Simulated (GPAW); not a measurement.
# A 4-layer slab of Na(111): converging a work function

How do cutoff, mesh, smearing and the dipole layer change the work function of a 4-layer slab of Na(111)?

Main program and level: GPAW 26.7.0; GPAW, PAW setups; slab in vacuum.

Most raw output is cut from this account.

## Step 1: Starting point

The cell holds 4 atoms: 4 Na. Its edges and angles: a = 5.982 Å, b = 5.982 Å, c = 21.663 Å, α = 90.0°, β = 90.0°, γ = 60.0°. Vacuum lies along c.

## Step 2: Relaxing the atoms

Forces are removed first; all later runs use this geometry. The lowest 2 atoms are held at bulk positions and keep their forces.

Contents of run.py:

```python
import json
import numpy as np
from ase import Atoms
from ase.constraints import FixAtoms
from ase.optimize import BFGS
from gpaw import GPAW, PW

slab = Atoms(
    ['Na', 'Na', 'Na', 'Na'],
    positions=[
        [0.00000, 0.00000, 9.00000],
        [2.99106, 1.72689, 10.22110],
        [5.98212, 3.45378, 11.44219],
        [0.00000, 0.00000, 12.66329]],
    cell=[[5.98212, 0.0, 0.0], [2.99106, 5.18067, 0.0], [0.0, 0.0, 21.66329]],
    pbc=[True, True, False])

slab.calc = GPAW(mode=PW(400), xc='PBE', kpts={'size': (6, 6, 1), 'gamma': True},
                 occupations={'name': 'fermi-dirac', 'width': 0.1}, nbands='140%',
                 convergence={'density': 0.0001}, maxiter=200,
                 poissonsolver={'dipolelayer': 'xy'},
                 symmetry={'tolerance': 1e-3, 'extra_ids': [1, 1, 0, 0]}, txt='slab.txt')
result = {}
slab.set_constraint(FixAtoms([0, 1]))
path = []
opt = BFGS(slab, maxstep=0.2)
opt.attach(lambda: path.append((slab.get_potential_energy(), slab.positions.tolist(), slab.get_forces().tolist())))
result['relaxed'] = bool(opt.run(fmax=0.05, steps=30))
result['path'] = path
energy = slab.get_potential_energy()
fermi = slab.calc.get_fermi_level()
v = slab.calc.get_electrostatic_potential().mean((0, 1)) - fermi
n = slab.calc.get_pseudo_density().mean((0, 1))
L = slab.cell[2, 2]
z = np.arange(len(v)) * L / len(v)
low, high = slab.positions[:, 2].min(), slab.positions[:, 2].max()
below, above = np.interp([low - 6.8, high + 6.8], z, v)
slopes = [np.interp(x, z, np.gradient(v, z)) for x in (low - 6.8, high + 6.8)]
eps = np.array([[slab.calc.get_eigenvalues(k, s) for k in range(len(slab.calc.get_ibz_k_points()))]
                for s in range(slab.calc.get_number_of_spins())]) - fermi
top, bottom = eps[eps < 0].max(), eps[eps > 0].min()
dipole = slab.get_dipole_moment()[2]
print(f'energy {energy:.4f} eV, Fermi level {fermi:.4f} eV, dipole {dipole:.5f} e A')
print(f'potential 6.8 A off the faces, from the Fermi level: lower {below:.4f} eV, upper {above:.4f} eV')
print(f'slope of the potential there: lower {slopes[0]:.5f}, upper {slopes[1]:.5f} eV/A')
print(f'nearest levels on the mesh: {top:.4f} and {bottom:.4f} eV')
print('magnetic moment', round(slab.get_magnetic_moment(), 3))
result.update(energy=energy, fermi=fermi, dipole=dipole, below=below, above=above, slopes=slopes, edges=[top, bottom],
              z=z.tolist(), v=v.tolist(), n=n.tolist(), positions=slab.positions.tolist(),
              forces=slab.get_forces(apply_constraint=False).tolist(), moments=slab.get_magnetic_moments().tolist())
json.dump(result, open('result.json', 'w'))
```

Run with:

```
$ OMP_NUM_THREADS=1 OPENBLAS_NUM_THREADS=1 python run.py
```

It took 3.8 min on 1 thread of Arm Neoverse V1, shared host; peak memory 0.3 GiB.

The steps of the relaxation:

```
step  energy less that of the first step (eV)  largest force (eV/Å)
   1                                   0.0000                0.1151
   2                                  -0.0003                0.1148
   3                                  -0.0275                0.0862
   4                                  -0.0428                0.0579
   5                                  -0.0454                0.0672
   6                                  -0.0455                0.0597
   7                                  -0.0456                0.0546
   8                                  -0.0461                0.0420
```

The atoms that moved most (Å):

```
atom     dx     dy      dz  length
 Na3  0.000  0.000  -0.499   0.499
 Na4  0.000  0.000  -0.332   0.332
```

The relaxed structure:

```
Na
1.0
     5.98212    0.00000    0.00000
     2.99106    5.18067    0.00000
     0.00000    0.00000   21.66329
Na
4
Direct
  0.00000 0.00000 0.41545
  0.33333 0.33333 0.47182
  0.66667 0.66667 0.50515
  0.00000 0.00000 0.56923
```

Numbers from this step:

```yaml
dipole_along_the_normal: 0.007527 e·Å
levels_nearest_the_fermi_level_on_the_mesh: -0.05715, 0.07702 eV from the Fermi level
upper_work_function: 2.698 eV
lower_work_function: 2.742 eV
```

Table of electrostatic potential energy of an electron (without an applied field's), less the Fermi level, planar mean by z:

z (Å), electrostatic potential energy of an electron (without an applied field's), less the Fermi level, planar mean (eV) and a bar from the least value:
```
        0       2.72 ##############################
        1       2.74 ##############################
        2       2.74 ##############################
        3       2.74 ##############################
        4       2.74 ##############################
        5       2.74 ##############################
        6       2.71 ##############################
        7       2.56 #############################
        8       1.87 #######################
        9      -0.38 #####
       10      -0.86 #
       11      -1.01 
       12      -0.03 ########
       13       1.30 ##################
       14       2.40 ###########################
       15       2.64 #############################
       16       2.69 ##############################
       17       2.70 ##############################
       18       2.70 ##############################
       19       2.70 ##############################
       20       2.70 ##############################
       21       2.70 ##############################
```

The pseudo valence density, planar mean oscillates, so the rows of the table below give means over windows of 1 Å about each position, cut where the curve ends. Its maxima inside the range that stand out by 2 % of the span (Å: e/Å³): 9.1: 0.275, 10.2: 0.310, 10.8: 0.309, 12.3: 0.288. Its minima: 9.5: 0.0912, 10.6: 0.265, 11.7: 0.0629.

Table of pseudo valence density, planar mean by z; means over each step:

z (Å), pseudo valence density, planar mean (e/Å³) and a bar:
```
        4      0.000 
        5      0.000 
        6      0.001 
        7      0.003 
        8      0.022 ###
        9      0.192 ########################
       10      0.210 ###########################
       11      0.237 ##############################
       12      0.164 #####################
       13      0.069 #########
       14      0.004 #
       15      0.001 
       16      0.000 
       17      0.000 
       18      0.000
```

The relaxation lowered the energy of the cell by 0.0461 eV (energies extrapolated to zero smearing; the optimiser's log prints free energies). The largest force left on a free atom is 0.042 eV/Å.

## Step 3: Plane waves, PBE

With the geometry fixed, the planar mean of the potential gives the vacuum level on each side.

run.py, as its differences from that of step 2:

```diff
@@ -3,4 +3,2 @@
 from ase import Atoms
-from ase.constraints import FixAtoms
-from ase.optimize import BFGS
 from gpaw import GPAW, PW
@@ -12,4 +10,4 @@
         [2.99106, 1.72689, 10.22110],
-        [5.98212, 3.45378, 11.44219],
-        [0.00000, 0.00000, 12.66329]],
+        [5.98212, 3.45378, 10.94311],
+        [-0.00000, 0.00000, 12.33143]],
     cell=[[5.98212, 0.0, 0.0], [2.99106, 5.18067, 0.0], [0.0, 0.0, 21.66329]],
@@ -19,12 +17,6 @@
                  occupations={'name': 'fermi-dirac', 'width': 0.1}, nbands='140%',
-                 convergence={'density': 0.0001}, maxiter=200,
+                 convergence={'density': 1e-05}, maxiter=200,
                  poissonsolver={'dipolelayer': 'xy'},
-                 symmetry={'tolerance': 1e-3, 'extra_ids': [1, 1, 0, 0]}, txt='slab.txt')
+                 symmetry={'tolerance': 1e-3}, txt='slab.txt')
 result = {}
-slab.set_constraint(FixAtoms([0, 1]))
-path = []
-opt = BFGS(slab, maxstep=0.2)
-opt.attach(lambda: path.append((slab.get_potential_energy(), slab.positions.tolist(), slab.get_forces().tolist())))
-result['relaxed'] = bool(opt.run(fmax=0.05, steps=30))
-result['path'] = path
 energy = slab.get_potential_energy()
```

It took 42 s on 1 thread; peak memory 0.29 GiB.

Numbers from this step:

```yaml
dipole_along_the_normal: 0.007499 e·Å
levels_nearest_the_fermi_level_on_the_mesh: -0.05714, 0.07702 eV from the Fermi level
lower_work_function: 2.743 eV
```

Electrostatic potential energy of an electron (without an applied field's), less the Fermi level, planar mean against z:

```
z (Å)  electrostatic potential energy of an electron (without an applied field's), less the Fermi level, planar mean (eV)
  0.0                                                                                                                2.72
  0.5                                                                                                                2.74
  1.0                                                                                                                2.74
  1.5                                                                                                                2.74
  2.0                                                                                                                2.74
  2.5                                                                                                                2.74
  3.0                                                                                                                2.74
  3.5                                                                                                                2.74
  4.0                                                                                                                2.74
  4.5                                                                                                                2.74
  5.0                                                                                                                2.74
  5.5                                                                                                                2.73
  6.0                                                                                                                2.71
  6.5                                                                                                                2.67
  7.0                                                                                                                2.56
  7.5                                                                                                                2.34
  8.0                                                                                                                1.87
  8.5                                                                                                               0.845
  9.0                                                                                                              -0.381
  9.5                                                                                                              -0.224
 10.0                                                                                                              -0.859
 10.5                                                                                                               -1.33
 11.0                                                                                                               -1.01
 11.5                                                                                                              0.0604
 12.0                                                                                                             -0.0319
 12.5                                                                                                              0.0188
 13.0                                                                                                                1.30
 13.5                                                                                                                2.05
 14.0                                                                                                                2.40
 14.5                                                                                                                2.56
 15.0                                                                                                                2.64
 15.5                                                                                                                2.67
 16.0                                                                                                                2.69
 16.5                                                                                                                2.69
 17.0                                                                                                                2.70
 17.5                                                                                                                2.70
 18.0                                                                                                                2.70
 18.5                                                                                                                2.70
 19.0                                                                                                                2.70
 19.5                                                                                                                2.70
 20.0                                                                                                                2.70
 20.5                                                                                                                2.70
 21.0                                                                                                                2.70
 21.5                                                                                                                2.71
```

The pseudo valence density, planar mean oscillates, so the rows of the table below give means over windows of 1 Å about each position, cut where the curve ends. Its maxima inside the range that stand out by 2 % of the span (Å: e/Å³): 9.1: 0.275, 10.2: 0.310, 10.8: 0.309, 12.3: 0.288. Its minima: 9.5: 0.0912, 10.6: 0.265, 11.7: 0.0629.

The pseudo valence density, planar mean by z; means over each step:

```
z (Å)  pseudo valence density, planar mean (e/Å³)
    4                                      2.0e-5
    5                                      1.1e-4
    6                                      5.9e-4
    7                                     0.00285
    8                                      0.0216
    9                                       0.192
   10                                       0.210
   11                                       0.237
   12                                       0.164
   13                                      0.0690
   14                                     0.00435
   15                                      9.8e-4
   16                                      2.0e-4
   17                                      3.6e-5
   18                                      6.3e-6
```

Force by atom:

```
atom  x (eV/Å)  y (eV/Å)  z (eV/Å)    size
 Na1    0.0000    0.0000   -0.0727  0.0727
 Na2    0.0000    0.0000    0.0735  0.0735
 Na3    0.0000    0.0000   -0.0422  0.0422
 Na4    0.0000    0.0000    0.0414  0.0414
```

The potential is flat to 6.3e-5 eV/Å where it is read, so the vacuum is wide enough.

## Step 4: Cutoff 200

The cutoff limits how sharply the smooth valence waves can vary, which tells mostly near the atoms.

run.py, as its differences from that of step 3:

```diff
@@ -15,3 +15,3 @@
 
-slab.calc = GPAW(mode=PW(400), xc='PBE', kpts={'size': (6, 6, 1), 'gamma': True},
+slab.calc = GPAW(mode=PW(200), xc='PBE', kpts={'size': (6, 6, 1), 'gamma': True},
                  occupations={'name': 'fermi-dirac', 'width': 0.1}, nbands='140%',
```

Elapsed: 12 s, on 1 thread; peak memory 0.17 GiB.

The run finished. A setting was moved off its sound value on purpose, so it serves as a test and not as the result.

The fault put into the input: a cutoff under that of the base run: the energy of the cell lies 0.53 eV from the base value (ecut = 200).

The two runs compared:

```
                     quantity   this run  sound run  difference
dipole along the normal (e·Å)  0.0073625  0.0074989     -1.4e-4
     upper work function (eV)     2.7012     2.6983     0.00289
     lower work function (eV)     2.7450     2.7426     0.00238
```

## Step 5: Cutoff 300

run.py, as its differences from that of step 4:

```diff
@@ -15,3 +15,3 @@
 
-slab.calc = GPAW(mode=PW(200), xc='PBE', kpts={'size': (6, 6, 1), 'gamma': True},
+slab.calc = GPAW(mode=PW(300), xc='PBE', kpts={'size': (6, 6, 1), 'gamma': True},
                  occupations={'name': 'fermi-dirac', 'width': 0.1}, nbands='140%',
```

Elapsed: 25 s, on 1 thread; peak memory 0.23 GiB.

The run finished. A setting was moved off its sound value on purpose, so it serves as a test and not as the result.

The fault put into the input: a cutoff under that of the base run: the energy of the cell lies 0.072 eV from the base value (ecut = 300).

The two runs compared:

```
                     quantity   this run  sound run  difference
dipole along the normal (e·Å)  0.0074983  0.0074989     -6.0e-7
     upper work function (eV)     2.7002     2.6983     0.00186
     lower work function (eV)     2.7444     2.7426     0.00178
```

(Part 1 of 3 ends here.)

[Logs are printed without paths, hosts, clocks, repeated set-up lines and the standing remarks that a program may print on its own settings, such as how far it seeks lower states.]

[Hosts, paths, dates, database ids (printed as entryN), source tags and the programs' standing remarks are cut or masked in the printed files.]
